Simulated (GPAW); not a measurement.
## Cl/Al(110): dipole along the normal against field, fitted and tested on a withheld row

System: Cl/Al(110), 5 Al and 1 Cl in the cell. Cell as run: a = 4.050, b = 2.864, c = 26.069 Å, angles 90.0, 90.0, 90.0°, 6 atoms. From the study “Cl/Al(110) in an electric field”.

Method: GPAW, PAW setups; slab in vacuum, relaxation; induced dipole against applied field (GPAW 26.7.0). Settings shared by all rows: cutoff 400 eV. The in-plane lattice was kept as typed, which isn't the functional's own and leaves some strain; spin-orbit coupling and temperature are left out.

Computed values, one withheld:

```csv
field (V/Å),dipole along the normal (e·Å)
-0.2,-0.2564
-0.1,?
-0.05,-0.1602
0,-0.1281
0.05,-0.0960
0.1,-0.0638
0.2,0.0006
0.3,0.0651
```

**Question.** What dipole along the normal should the row at field = -0.1 V/Å hold? Fit a suitable law to the other rows.

**Law.** In a weak field the induced dipole is proportional to the field, so the points should lie on a straight line whose intercept is the permanent dipole. In symbols, p = c0 + c1 F, with dipole along the normal in e·Å.

**Fit.** Least squares on 7 rows: the means are 0.0571429 for F and -0.0912571 for the value; the sums about the means are Sxx = 0.162143 and Sxy = 0.104263. So c1 = Sxy/Sxx = 0.643031 and c0 = -0.0912571 − c1 × 0.0571429 = -0.128002.

```
field (V/Å)  computed       fit  computed − fit
       -0.2   -0.2564  -0.25661         0.00021
      -0.05   -0.1602  -0.16015        -0.00005
          0   -0.1281  -0.12800        -0.00010
       0.05   -0.0960  -0.09585        -0.00015
        0.1   -0.0638  -0.06370        -0.00010
        0.2    0.0006   0.00060         0.00000
        0.3    0.0651   0.06491         0.00019
```

The slope, 0.643 e Å²/V, is the response of the cell; times 14.40 eV Å it is a polarisability volume α of 9.26 Å³. Over the cell's area of 11.6 Å², 4πα/A = 10 Å, which in a slab model is d (1 − 1/ε).

**Prediction.** At field = -0.1 V/Å the law predicts -0.19231 e·Å. The computed value is -0.1923 e·Å, within one unit of its last digit of the prediction. The row lies between fitted rows, so this is an interpolation. The miss is of the size of the rounding of the printed values.

Wall times in the study that this comes from, which may hold more runs than are used here (GPAW, whole script, PBE, Al5Cl, 6 atoms, k-mesh 8×11, cutoff 400 eV): 8 runs, 75 s to 2.2 min each, on 1 thread of Arm Neoverse V2, shared host.

[Logs are printed without paths, hosts, clocks, repeated set-up lines and the standing remarks that a program may print on its own settings, such as how far it seeks lower states.]

[Hosts, paths, dates, database ids (printed as entryN), source tags and the programs' standing remarks are cut or masked in the printed files.]
